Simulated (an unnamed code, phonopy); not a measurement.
# B2O (hypothetical): energy less the reference against volume, fitted and tested on a withheld row

System: B2O (hypothetical), 2 B and 1 O in the cell, space group Fm-3m. From the study “Grüneisen parameters and expansion of B2O (hypothetical, Fm-3m)”.

Method: DFT PBEsol, scalar-relativistic, plane waves, PAW (unnamed code). Settings shared by all rows: cutoff 420 eV. Imaginary modes appear at V/V0 = 0.97, 0.985, 1, 1.015, 1.03 and 1.05, so too few stable volumes remain for a free-energy fit. In a metal soft modes also hang on the k-mesh and the smearing, which were not converged here.

The table, with one value held back:

```csv
volume (Å³/atom),energy less the reference (meV/atom)
9.1071,2.065
9.248,0.531
9.3888,0.000
9.5296,?
9.6705,1.811
9.8582,5.016
```

Fit the rows given and predict the energy less the reference at volume = 9.5296 Å³/atom.

**Law.** Energy against volume follows the Birch–Murnaghan form, which is a polynomial in the Eulerian strain: second order (which fixes B′ at 4), a parabola in t = (V/9.5296)^(−2/3) − 1. In symbols, E = c0 + c1 t + c2 t², with energy less the reference in meV/atom.

**Fit.** Least squares on 5 rows gives c0 = 0.46073, c1 = -95.2362 and c2 = 4824.64.

```csv
volume (Å³/atom),t,computed,fit,computed − fit
9.1071,0.030694,2.065,2.0829,-0.0179
9.248,0.020198,0.531,0.5054,0.0256
9.3888,0.0099729,0.000,-0.0092,0.0092
9.6705,-0.0097371,1.811,1.8455,-0.0345
9.8582,-0.022347,5.016,4.9984,0.0176
```

The slope vanishes at t = 0.00987, so the minimum lies at V = 9.5296 × (1 + t)^(−3/2) = 9.39 Å³/atom. There B = V d²E/dV² = (4/9)(1 + t)² (d²E/dt²) / V = 74.6 GPa.

**Prediction.** At volume = 9.5296 Å³/atom, t = 0, so the law predicts 0.4607 meV/atom. The computed value is 0.447 meV/atom, 0.0137 below the prediction. The row lies between fitted rows, so this is an interpolation. The miss is smaller than the rms residual of the fit, 0.0226.

Wall times in the study that this comes from, which may hold more runs than are used here (unnamed code, PBEsol, B2O, 3 atoms, cutoff 420 eV), all on 4 threads of Arm Neoverse V2, shared host:

| run | k-mesh | q-mesh | runs | wall time |
| --- | --- | --- | --- | --- |
| SCF | 8×8×8 | – | 1 | 0.26 s |
| cell relaxation | 8×8×8 | – | 1 | 2.3 s |
| cell relaxation | 16×16×16 | – | 2 | 2.2 to 2.5 s each |
| DFPT phonons | 16×16×16 | 4×4×4 | 6 | 3 to 3.2 min each |
| SCF | 16×16×16 | – | 5 | 0.62 to 0.83 s each |

[Logs are printed without paths, hosts, clocks, repeated set-up lines and the standing remarks that a program may print on its own settings, such as how far it seeks lower states.]

[Hosts, paths, dates, database ids (printed as entryN), source tags and the programs' standing remarks are cut or masked in the printed files.]

[A step with changed settings may run another functional than the one named; its input shows which.]
